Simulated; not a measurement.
**CaTiO3 (model cell, started as cubic perovskite with Ti in the octahedra): the cell at rest**

Aim: bring CaTiO3 (model cell, started as cubic perovskite with Ti in the octahedra) to small forces and stress, as phonons need.

Main program and level: unnamed code; DFT PBEsol, scalar-relativistic, plane waves, PAW; PAW set soft_1.

Report form: the programs' logs are mostly left out.

## 1. Set-up

It takes space group Pm-3m (No. 221, cubic). The conventional cell has a = 3.850 Å, b = 3.850 Å, c = 3.850 Å, α = 90.00°, β = 90.00°, γ = 90.00°. Nearest to Ca lie 12 O at 2.72 Å. Nearest to Ti lie 6 O at 1.93 Å. Nearest to O lie 2 Ti at 1.93 Å and 4 Ca at 2.72 Å. Farther neighbours and most contacts between anions are not listed.

## 2. A coarse first look

First a cheap look: the gap decides the mesh and the occupations, the pressure tells how far the cell has to move.

input.yaml

```yaml
crystal:
  lattice:
    - [3.85, 0.0, 0.0]
    - [0.0, 3.85, 0.0]
    - [0.0, 0.0, 3.85]
  atoms:
    - { symbol: Ca, position: [0.0, 0.0, 0.0] }
    - { symbol: Ti, position: [0.5, 0.5, 0.5] }
    - { symbol: O, position: [0.5, 0.5, 0.0] }
    - { symbol: O, position: [0.5, 0.0, 0.5] }
    - { symbol: O, position: [0.0, 0.5, 0.5] }
kpoints:
  mp_grid: { grid: [6, 6, 6] }
hamiltonian:
  xc: pbesol
  pseudopotentials: { kind: paw, paw: { folder: soft_1 }, xc_functional: pbe }
scf:
  occupations: { method: gaussian, width: 0.1 }
output:
  forces: true
  stress: true
  eigenvalues: true
```

Started as:

```
$ dft run input.yaml --threads 8 --pin off --max-ram 16384MiB --backend cpu --events-out ev --progress --plain --runs-dir out
```

Run time: 0.92 s. Hardware: 8 threads of Intel Xeon at 2.70GHz, shared host; peak memory 0.4 GiB.

This step gave:

| Property | Result |
| --- | --- |
| pressure | -1.251 GPa |
| gap on the k-mesh | 1.882 eV |
| volume per atom | 11.41 Å³ |
| direct gap on mesh | 2.321 eV |

The coarse mesh shows a gap of 1.88 eV and a pressure of -1.3 GPa.

## 3. Bringing the structure to rest

The cell and atoms are relaxed, since residual forces and stress would shift the frequencies.

input.yaml, the sections that differ from step 2:

```yaml
kpoints:
  mp_grid: { grid: [8, 8, 8] }
scf:
  occupations: { method: gaussian, width: 0.02 }
output:
  forces: true
  stress: true
  eigenvalues: true
  write_density: true
  write_potential: true
  elf: true
  volumetric_format: npy
relax:
  adjacent_minimum: "off"
  f_tol: 0.005
  max_steps: 80
  cell: { stress_tol: 0.05 }
# crystal, hamiltonian: as in step 2
```

Wall time 4.8 s (8 threads); peak memory 0.48 GiB.

Relaxation path:

| step | energy less that of the first step (eV) | largest force component (eV/Å) | pressure (GPa) | volume (Å³) |
| --- | --- | --- | --- | --- |
| 1 | 0.0000 | 0.0000 | -1.25 | 57.07 |
| 2 | -0.0022 | 0.0000 | -0.21 | 56.76 |
| 3 | -0.0024 | 0.0000 | 0.00 | 56.69 |
| 4* | -0.0016 | 0.0000 | -0.03 | 56.69 |

Relaxation steps marked * repeat the geometry before them on a plane-wave basis chosen anew for their cell, so energy and pressure can jump there.

The run keeps the 48 symmetry operations that it works with, so distortions that break them were not tested.

| conventional cell, symmetrised | before | after | change |
| --- | --- | --- | --- |
| a (Å) | 3.850 | 3.842 | -0.2 % |
| b (Å) | 3.850 | 3.842 | -0.2 % |
| c (Å) | 3.850 | 3.842 | -0.2 % |
| volume (Å³/atom) | 11.41 | 11.34 | -0.7 % |

This step gave:

```yaml
pressure: -0.02612 GPa
gap_on_the_k_mesh: 1.894 eV
volume_per_atom: 11.34 Å³
direct_gap_on_mesh: 2.329 eV
```

Electrostatic potential energy in the ac plane at fractional y = 0.500, with atoms of Ti and O within 0.2 Å of it. With pseudopotentials it is smooth inside the atoms' cores, unlike the true potential.

Ten even steps from '0' (-33 eV) to '9' (14 eV), each cell a mean:
```
99998310159999
99999632489999
99999877789999
99998655578999
46886311247885
01574100025741
00473000015720
01574100015731
24786210136863
89998643468998
99999877789999
99999754589999
99999410169999
99998200049999
```
Columns run along a (3.8 Å; values clipped at the 3rd and 97th percentile), rows up along c (3.8 Å). Atoms in or near the plane, at fractional coordinates: Ti at (0.50, 0.50), O at (0.50, 0.00), O at (0.00, 0.50).

ELF in the ac plane at fractional y = 0.500, with atoms of Ti and O within 0.2 Å of it. It is the smooth field of the valence electrons, not physical close to the nuclei.

Ten even steps from '_' (0.02) to '@' (0.81), each cell a mean:
```
____..++%%@@%%**%%@@%%--____
______--##@@@@@@@@@@**::____
==--....--++******==::..::--
%%##==..__..::--::..__::**%%
@@@@%%--..==##%%**--..==@@@@
##@@@@==--%%@@%%@@**::**@@%%
==##@@====@@%%##%%%%--**@@**
**%%@@==--%%@@%%@@##::**@@%%
@@@@%%--..**%%@@%%==..++@@@@
@@%%**::__..--==--..__--##%%
**==::..::--======--....--++
....__::**%%@@@@@@%%==..__..
____..==%%@@%%##@@@@##--____
____..**@@@@**==##@@%%==____
```
Columns run along a (3.8 Å), rows up along c (3.8 Å). Atoms in or near the plane, at fractional coordinates: Ti at (0.50, 0.50), O at (0.50, 0.00), O at (0.00, 0.50).

Valence density in the ac plane at fractional y = 0.500, with atoms of Ti and O within 0.2 Å of it. It is the smooth field of the valence electrons, not physical close to the nuclei.

Ten even steps from '0' (0 e/Å³) to '9' (11 e/Å³), each cell a mean:
```
00000245310000
00000122100000
00000000000000
00000000000000
11000123200001
43100367520013
64101489730025
53100378620024
21000134310012
00000001000000
00000000000000
00000011100000
00000134310000
00000256410000
```
Columns run along a (3.8 Å), rows up along c (3.8 Å). Atoms in or near the plane, at fractional coordinates: Ti at (0.50, 0.50), O at (0.50, 0.00), O at (0.00, 0.50).

In this step the volume went from 11.41 to 11.34 Å³/atom.

## 4. Relaxing to small forces for the phonons

Phonons need a cell at rest on their own settings, so the relaxation is repeated with tight tolerances on forces and stress on the k mesh and occupations of the first response run.

input.yaml, the sections that differ from step 3:

```yaml
crystal:
  lattice:
    - [3.8416161918, 0.0, 0.0]
    - [0.0, 3.8416161918, 0.0]
    - [0.0, 0.0, 3.8416161918]
  atoms:
    - { symbol: Ca, position: [0.0, 0.0, 0.0] }
    - { symbol: Ti, position: [0.5, 0.5, 0.5] }
    - { symbol: O, position: [0.5, 0.5, 0.0] }
    - { symbol: O, position: [0.5, 0.0, 0.5] }
    - { symbol: O, position: [0.0, 0.5, 0.5] }
scf:
  occupations: { method: fixed }
output:
  forces: true
  stress: true
  eigenvalues: true
relax:
  adjacent_minimum: "off"
  f_tol: 0.001
  max_steps: 60
  cell: { stress_tol: 0.01 }
# kpoints, hamiltonian: as in step 3
```

It took 3.1 s on 8 threads; peak memory 0.47 GiB.

Little changed from the start: no atom moved by 0.005 Å and no cell edge by 0.1 %.

This step gave:

| Quantity | Value |
| --- | --- |
| pressure | -0.004951 GPa |

The forces vanish by symmetry and the pressure is -0.005 GPa, within the tolerances set. The cell now holds 11.34 Å³/atom.

## 5. What came out

```
space group after relaxation (within 0.01 Å) : Pm-3m
lattice constant a                           : 3.841 Å
lattice constant b                           : 3.841 Å
lattice constant c                           : 3.841 Å
volume per atom                              : 11.3 Å³
gap on the k-mesh                            : 1.89 eV
```

**Reading.** The forces vanish by symmetry and the pressure is -0.005 GPa, within the tolerances set. The cell now holds 11.34 Å³/atom. The relaxation keeps the symmetry of its start, so it says nothing on stability against lower symmetry. The PAW files were made for PBE and serve the other functionals too. The starting cell was built on a prototype and not taken from a measurement, so the phase need not exist.

[Logs are printed without paths, hosts, clocks, repeated set-up lines and the standing remarks that a program may print on its own settings, such as how far it seeks lower states.]

[Hosts, paths, dates, database ids (printed as entryN), source tags and the programs' standing remarks are cut or masked in the printed files.]
